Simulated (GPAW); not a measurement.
An input for GPAW 26.7.0 (Te2Pd (1T monolayer)):

```python
import json
import numpy as np
from gpaw.mpi import world
from gpaw.response.g0w0 import G0W0

gw = G0W0('full.gpw',
    filename='gw',
    kpts=[0, 1],
    bands=(12, 16),
    ecut=24,
    nbands=54,
    truncation='2D',
    integrate_gamma='sphere',
    q0_correction=True,
    frequencies={'type': 'nonlinear', 'domega0': 0.15, 'omega2': 15.0},
    eta=0.1,
    nblocksmax=True)
gw.calculate()
res = {mode: {k: v for k, v in r.items() if k != 'sigma_eskwn'}
       for mode, r in gw.all_results.items()}

if world.rank == 0:
    with open('result.json', 'w') as f:
        json.dump(res, f, default=lambda x: x.tolist())
```

```sh
mpirun -n 8 gpaw python run.py
```

The stored states that it reads are on a 6×6×1 mesh. The cell holds 3 atoms: 1 Pd and 2 Te. Its edges and angles: a = 4.029 Å, b = 4.029 Å, c = 14.400 Å, α = 90.0°, β = 90.0°, γ = 120.0°. Vacuum lies along c.

Q: How long will it take on 8 MPI ranks of Arm Neoverse V2, shared host, and how much memory?

It took 19 s; on shared hardware allow 9.3 s to 37 s. Peak host memory was 2.9 GiB.

The screening grows as filled bands × empty bands × pairs of k points, times the square of the screening basis for the matrix.

[Paths, hosts, dates, memory and timing lines, banners, echoed tables and standing remarks are left out of the program output.]

[Logs are printed without paths, hosts, clocks, repeated set-up lines and the standing remarks that a program may print on its own settings, such as how far it seeks lower states.]

[Runs of the session that timed out or met a known fault of the program may be left out.]

[Hosts, paths, dates, database ids (printed as entryN), source tags and the programs' standing remarks are cut or masked in the printed files.]
